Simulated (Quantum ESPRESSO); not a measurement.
# Carriers in Al3Ga5N8 (alloy, x = 0.625, one random ordering in a cell of 16 atoms, cell built by hand), part 6 of 7

Aim: where do the bands of Al3Ga5N8 (alloy, x = 0.625, one random ordering in a cell of 16 atoms, cell built by hand) have their extrema, how heavy are electrons and holes, and what Seebeck coefficient follows?

Quantum ESPRESSO 7.5; DFT PBEsol, scalar-relativistic, plane waves, GBRV ultrasoft pseudopotentials.

So far, gap on the ground-state mesh (eV): step 2 (a first look on a coarse mesh) 2.49; step 3 (relaxation) 2.51. The relaxed cell has a = 6.301, c = 8.892 Å (conventional setting).

The structure was built from a prototype and need not be the compound's stable phase.

### Step 7. Effective masses

The curvature is taken from levels at small steps around each extremum, in 13 directions and at two step lengths.

File bands.in:

```
&control
  verbosity = 'high'
   calculation = 'bands'
   prefix = 'x'
   outdir = './tmp'
   pseudo_dir = './pseudo'
/
&system
  nbnd = 94
   ibrav = 0
   nat = 16
   ntyp = 3
   ecutwfc = 45.0
   ecutrho = 270.0
   occupations = 'fixed'
/
&electrons
  diago_full_acc = .true.
  diago_thr_init = 1.0d-9
   conv_thr = 1.0d-12
   mixing_beta = 0.7
   electron_maxstep = 100
/
ATOMIC_SPECIES
 Ga     69.7230  Ga.upf
 Al     26.9815  Al.upf
 N      14.0070  N.upf
CELL_PARAMETERS angstrom
    -3.150378907    3.150378907    4.446176798
     3.150378907   -3.150378907    4.446176798
     3.150378907    3.150378907   -4.446176798
ATOMIC_POSITIONS crystal
 Ga     0.250159469   0.250159469   0.500318937
 Ga     0.250159469   0.749840531   0.000000000
 Al     0.250000000   0.750000000   0.500000000
 Al     0.250469822   0.250469822   0.000000000
 Al     0.749530178   0.749530178   0.000000000
 Ga     0.750000000   0.250000000   0.500000000
 Ga     0.749840531   0.250159469   0.000000000
 Ga     0.749840531   0.749840531   0.499681063
 N      0.380135379   0.630090536   0.750044843
 N      0.372568041   0.127645708   0.244922334
 N      0.369909464   0.119954307   0.750044843
 N      0.369909464   0.619864621   0.249955157
 N      0.872354292   0.117276626   0.244922334
 N      0.872354292   0.627431959   0.755077666
 N      0.880045693   0.630090536   0.249955157
 N      0.882723374   0.127645708   0.755077666
K_POINTS crystal
 106
   0.000000000  0.000000000  0.000000000 1
  -0.004011187  0.004011187  0.004011187 1
   0.004011187 -0.004011187  0.004011187 1
   0.005661048  0.005661048 -0.005661048 1
   0.000000000  0.000000000  0.005672675 1
  -0.005672675  0.005672675  0.000000000 1
   0.001166628  0.006839303 -0.001166628 1
  -0.006839303 -0.001166628  0.006839303 1
      [... 98 more points cut here ...]
```

Started as:

```sh
$ OMP_NUM_THREADS=1 mpirun -n 4 pw.x -nk 4 -in bands.in > bands.out
```

The log of the run:

```text
[banner, memory and clock lines left out]
Program PWSCF v.7.5

     Atomic positions and unit cell read from directory:
     ./tmp/x.save/

     Message from routine setup:
     using ibrav=0 with symmetry is DISCOURAGED, use correct ibrav instead

     G-vector sticks info

     bravais-lattice index     =            0
     lattice parameter (alat)  =      11.8945  a.u.
     unit-cell volume          =    1191.1567 (a.u.)^3
     number of atoms/cell      =           16
     number of atomic types    =            3
     number of electrons       =       144.00
     number of Kohn-Sham states=           94
     kinetic-energy cutoff     =      45.0000  Ry
     charge density cutoff     =     270.0000  Ry
     Exchange-correlation= SLA  PW   PSX  PSC
                           (   1   4  10   8   0   0   0)

     celldm(1)=  11.894511  celldm(2)=   0.000000  celldm(3)=   0.000000
     celldm(4)=   0.000000  celldm(5)=   0.000000  celldm(6)=   0.000000

     crystal axes: (cart. coord. in units of alat)
               a(1) = (  -0.500513   0.500513   0.706381 )
               a(2) = (   0.500513  -0.500513   0.706381 )
               a(3) = (   0.500513   0.500513  -0.706381 )

     reciprocal axes: (cart. coord. in units 2 pi/alat)
               b(1) = ( -0.000000  0.998976  0.707833 )
               b(2) = (  0.998976 -0.000000  0.707833 )
               b(3) = (  0.998976  0.998976  0.000000 )

     PseudoPot. # 1 for Ga read from file:
     ./pseudo/Ga.upf
     Pseudo is Ultrasoft + core correction, Zval = 19.0
     Using radial grid of  871 points,  6 beta functions with:
                l(1) =   0
                l(2) =   0
                l(3) =   1
                l(4) =   1
                l(5) =   2
                l(6) =   2
     Q(r) pseudized with  8 coefficients,  rinner =    1.250   1.250   1.250
                                                       1.250   1.250

     PseudoPot. # 2 for Al read from file:
     ./pseudo/Al.upf
     Pseudo is Ultrasoft + core correction, Zval =  3.0
     Using radial grid of  893 points,  3 beta functions with:
                l(1) =   0
                l(2) =   1
                l(3) =   2
     Q(r) pseudized with  8 coefficients,  rinner =    0.900   0.900   0.900
                                                       0.900   0.900

     PseudoPot. # 3 for N  read from file:
     ./pseudo/N.upf
     Pseudo is Ultrasoft + core correction, Zval =  5.0
     Using radial grid of  729 points,  4 beta functions with:
                l(1) =   0
                l(2) =   0
                l(3) =   1
                l(4) =   1
     Q(r) pseudized with  8 coefficients,  rinner =    0.900   0.900   0.900

     atomic species   valence    mass     pseudopotential
     Ga               19.00    69.72300     Ga( 1.00)
     Al                3.00    26.98150     Al( 1.00)
     N                 5.00    14.00700     N ( 1.00)

      8 Sym. Ops. (no inversion) found

   Cartesian axes

     site n.     atom                  positions (alat units)
         1        Ga     tau(   1) = (   0.2504160   0.2504160   0.0000000  )
         2        Ga     tau(   2) = (   0.2500967  -0.2500967   0.7063810  )
         3        Al     tau(   3) = (   0.5005127   0.0000000   0.3531905  )
         4        Al     tau(   4) = (   0.0000000  -0.0000000   0.3538543  )
         5        Al     tau(   5) = (  -0.0000000   0.0000000   1.0589078  )
         6        Ga     tau(   6) = (   0.0000000   0.5005127   0.3531905  )
         7        Ga     tau(   7) = (  -0.2500967   0.2500967   0.7063810  )
         8        Ga     tau(   8) = (   0.2500967   0.2500967   0.7063810  )
         9        N      tau(   9) = (   0.5005127   0.2503012   0.1837870  )
        10        N      tau(  10) = (   0.0000000   0.2451735   0.1803330  )
        11        N      tau(  11) = (   0.2503012   0.5005127  -0.1837870  )
        12        N      tau(  12) = (   0.2502114   0.0000000   0.5225940  )
        13        N      tau(  13) = (  -0.2553392   0.5005127   0.5260480  )
        14        N      tau(  14) = (   0.2553392   0.5005127   0.5260480  )
        15        N      tau(  15) = (   0.0000000   0.2502114   0.8901680  )
        16        N      tau(  16) = (   0.0000000   0.7558519   0.1803330  )

   Crystallographic axes

     site n.     atom                  positions (cryst. coord.)
         1        Ga     tau(   1) = (  0.2501595  0.2501595  0.5003189  )
         2        Ga     tau(   2) = (  0.2501595  0.7498405 -0.0000000  )
         3        Al     tau(   3) = (  0.2500000  0.7500000  0.5000000  )
         4        Al     tau(   4) = (  0.2504698  0.2504698  0.0000000  )
         5        Al     tau(   5) = (  0.7495302  0.7495302 -0.0000000  )
         6        Ga     tau(   6) = (  0.7500000  0.2500000  0.5000000  )
         7        Ga     tau(   7) = (  0.7498405  0.2501595  0.0000000  )
         8        Ga     tau(   8) = (  0.7498405  0.7498405  0.4996811  )
         9        N      tau(   9) = (  0.3801354  0.6300905  0.7500448  )
        10        N      tau(  10) = (  0.3725680  0.1276457  0.2449223  )
        11        N      tau(  11) = (  0.3699095  0.1199543  0.7500448  )
        12        N      tau(  12) = (  0.3699095  0.6198646  0.2499552  )
        13        N      tau(  13) = (  0.8723543  0.1172766  0.2449223  )
        14        N      tau(  14) = (  0.8723543  0.6274320  0.7550777  )
        15        N      tau(  15) = (  0.8800457  0.6300905  0.2499552  )
        16        N      tau(  16) = (  0.8827234  0.1276457  0.7550777  )

     number of k points=   106
                       cart. coord. in units 2pi/alat
        k(    1) = (   0.0000000   0.0000000   0.0000000), wk =   0.0188679
        k(    2) = (   0.0080142  -0.0000000  -0.0000000), wk =   0.0188679
        k(    3) = (  -0.0000000   0.0080142   0.0000000), wk =   0.0188679
        k(    4) = (  -0.0000000  -0.0000000   0.0080142), wk =   0.0188679
        k(    5) = (   0.0056669   0.0056669   0.0000000), wk =   0.0188679
        k(    6) = (   0.0056669  -0.0056669   0.0000000), wk =   0.0188679
        [...]

                       cryst. coord.
        k(    1) = (   0.0000000   0.0000000   0.0000000), wk =   0.0188679
        k(    2) = (  -0.0040112   0.0040112   0.0040112), wk =   0.0188679
        k(    3) = (   0.0040112  -0.0040112   0.0040112), wk =   0.0188679
        k(    4) = (   0.0056610   0.0056610  -0.0056610), wk =   0.0188679
        k(    5) = (   0.0000000  -0.0000000   0.0056727), wk =   0.0188679
        k(    6) = (  -0.0056727   0.0056727  -0.0000000), wk =   0.0188679
        [...]

     Dense  grid:    89199 G-vectors     FFT dimensions: (  64,  64,  64)

     Smooth grid:    48583 G-vectors     FFT dimensions: (  54,  54,  54)

     Dynamical RAM for                 wfc:       8.71 MB

     Dynamical RAM for     wfc (w. buffer):       8.71 MB

     Dynamical RAM for           str. fact:       4.08 MB

     Dynamical RAM for           local pot:       0.00 MB

     Dynamical RAM for          nlocal pot:      16.77 MB

     Dynamical RAM for                qrad:       3.96 MB

     Dynamical RAM for          rho,v,vnew:      10.08 MB

     Dynamical RAM for           G-vectors:       5.47 MB

     Dynamical RAM for          h,s,v(r/c):       1.62 MB

     Dynamical RAM for          <psi|beta>:       0.26 MB

     Dynamical RAM for                 psi:      17.42 MB

     Dynamical RAM for                hpsi:      17.42 MB

     Dynamical RAM for                spsi:      17.42 MB

     Dynamical RAM for      wfcinit/wfcrot:      17.62 MB

     Dynamical RAM for           addusdens:      67.03 MB

     The potential is recalculated from file :
     ./tmp/x.save/charge-density

     Starting wfcs are  104 randomized atomic wfcs

     Band Structure Calculation
     Davidson diagonalization with overlap

     Computing kpt #:     1  of    27 on this pool

     Computing kpt #:     2  of    27 on this pool

     Computing kpt #:     3  of    27 on this pool

     Computing kpt #:     4  of    27 on this pool

     Computing kpt #:     5  of    27 on this pool

     Computing kpt #:     6  of    27 on this pool

     Computing kpt #:     7  of    27 on this pool

     Computing kpt #:     8  of    27 on this pool

     Computing kpt #:     9  of    27 on this pool

     Computing kpt #:    10  of    27 on this pool

     Computing kpt #:    11  of    27 on this pool

     Computing kpt #:    12  of    27 on this pool

     Computing kpt #:    13  of    27 on this pool

     Computing kpt #:    14  of    27 on this pool

     Computing kpt #:    15  of    27 on this pool

     Computing kpt #:    16  of    27 on this pool

[...]
Computing kpt #:    20  of    27 on this pool

     Computing kpt #:    21  of    27 on this pool

     Computing kpt #:    22  of    27 on this pool

     Computing kpt #:    23  of    27 on this pool

     Computing kpt #:    24  of    27 on this pool

     Computing kpt #:    25  of    27 on this pool

     Computing kpt #:    26  of    27 on this pool

     Computing kpt #:    27  of    27 on this pool

     ethr =  1.00E-09,  avg # of iterations = 36.0

     End of band structure calculation

          k = 0.0000 0.0000 0.0000 (  6017 PWs)   bands (ev):

   -82.8769 -82.8762 -82.8760 -82.8760 -82.8709 -82.8702 -82.8699 -82.8699
   -82.8650 -82.8650 -82.8646 -82.8646 -82.8323 -82.8198 -82.8198  -6.2455
    -5.2414  -5.0800  -5.0722  -5.0722  -4.7860  -4.7037  -4.7037  -3.6863
    -3.6863  -3.6684  -3.6673  -3.6351  -3.6220  -3.6019  -3.5863  -3.5863
    -3.5139  -3.4990  -3.4990  -3.4645  -3.4222  -3.4220  -3.4049  -3.4049
    -3.3564  -2.7332  -2.7332  -2.4647  -2.3797  -2.0527  -2.0527  -1.9853
     2.4449   2.4449   2.6511   3.0575   3.2595   3.6563   4.1748   6.9388
     6.9388   6.9672   6.9680   6.9711   6.9711   8.3921   8.3921   8.4269
     8.5101   8.6769   8.6769   8.6985   8.7330   9.3099   9.3933   9.3933
    11.9038  12.6266  12.6266  12.7463  14.3963  14.3963  14.8703  15.6682
    15.7066  16.6008  17.6544  18.3537  18.3537  18.5577  18.6907  19.3880
    19.4636  19.7908  19.8865  20.1658  20.1658  20.2136

          k = 0.0080-0.0000-0.0000 (  6015 PWs)   bands (ev):

   -82.8769 -82.8762 -82.8760 -82.8760 -82.8709 -82.8701 -82.8699 -82.8699
   -82.8650 -82.8650 -82.8646 -82.8646 -82.8324 -82.8198 -82.8197  -6.2454
    -5.2414  -5.0801  -5.0723  -5.0722  -4.7860  -4.7037  -4.7037  -3.6863
    -3.6863  -3.6684  -3.6672  -3.6351  -3.6220  -3.6019  -3.5863  -3.5863
    -3.5139  -3.4990  -3.4990  -3.4645  -3.4222  -3.4220  -3.4049  -3.4049
[...]
19.4639  19.7912  19.8866  20.1662  20.1663  20.2140

          k =-0.0000 0.0080 0.0000 (  6015 PWs)   bands (ev):

[...]
19.4639  19.7912  19.8866  20.1662  20.1663  20.2140

          k =-0.0000-0.0000 0.0080 (  6021 PWs)   bands (ev):

[...]
19.4651  19.7911  19.8878  20.1658  20.1658  20.2139

     [... levels at further points cut ...]
          k = 0.0174-0.0174-0.0174 (  6038 PWs)   bands (ev):

[...]
-3.6862  -3.6683  -3.6669  -3.6351  -3.6221  -3.6019  -3.5864  -3.5861
    -3.5139  -3.4990  -3.4990  -3.4649  -3.4223  -3.4221  -3.4052  -3.4051
    -3.3566  -2.7341  -2.7340  -2.4658  -2.3808  -2.0558  -2.0519  -1.9868
     2.4501   2.4503   2.6563   3.0625   3.2635   3.6598   4.1778   6.9359
     6.9363   6.9570   6.9675   6.9697   6.9727   8.3871   8.3880   8.4240
     8.5067   8.6681   8.6706   8.6984   8.7297   9.3027   9.3828   9.3901
    11.9191  12.6338  12.6373  12.7548  14.4043  14.4043  14.8774  15.6734
    15.7132  16.6063  17.6586  18.3377  18.3428  18.5438  18.6757  19.3973
    19.4732  19.7957  19.8927  20.1680  20.1704  20.2178

     XML data file, pseudopotentials, collected wavefunctions
```

Run time: 5.3 min. Hardware: 4 MPI ranks of Arm Neoverse V2, shared host; peak memory 0.15 GiB.

This step gave:

```
gap                             : 2.510 eV
least direct gap at the extrema : 2.510 eV
```

Principal masses from central differences at 0.008 and 0.03 1/Å; none where several bands meet, where no mass tensor could be fitted or where the gap at the point is too small for a parabola; 0.04 and 0.08 1/Å away from Γ, extrapolated to zero step, since the plane-wave count jumps with k. Band extrema:

```tsv
band	point	k1	k2	k3	valleys in the zone	degeneracy	E - E_VBM (eV)	direct gap there (eV)	m1 (m_e)	m2 (m_e)	m3 (m_e)	DOS mass of one valley (m_e)	conductivity mass (m_e)	non-parabolicity (1/eV)
conduction	Γ	0	0	0	1	1	2.51	2.51	0.214	0.214	0.241	0.222	0.222	-
valence	Γ	0	0	0	1	2	0	2.51	-	-	-	-	-	-
```

Cartesian directions of the cell. Directional masses, by row:

```tsv
band	point	branch from the edge	offset from the edge (eV)	m along 100 (m_e)	m along 010 (m_e)	m along 001 (m_e)	m along 110 (m_e)	m along 101 (m_e)	m along 011 (m_e)	m along 111 (m_e)
conduction	Γ	1	0	0.214	0.214	0.241	0.214	0.227	0.227	0.222
valence	Γ	1	0	9.85	9.85	1.08	1.08	1.94	1.94	1.08
valence	Γ	2	0	0.188	0.188	1.08	0.222	0.322	0.322	0.304
valence	Γ	3	0.0834	1.32	1.32	0.243	1.34	0.408	0.408	0.53
```

Band alignment, in eV, zero at the valence-band maximum:

```tsv
	energy (eV)
conduction Γ	2.51
valence Γ	0.00
valence Γ	0.00
valence Γ	-0.08
```

The refined gap is 2.510 eV, within a few meV of the value on the ground-state mesh.

(Part 6 of 7 ends here.)

[Launcher and loader lines and one remark on files are left out of these logs.]

[Logs are printed without paths, hosts, clocks, repeated set-up lines and the standing remarks that a program may print on its own settings, such as how far it seeks lower states.]

[Hosts, paths, dates, database ids (printed as entryN), source tags and the programs' standing remarks are cut or masked in the printed files.]
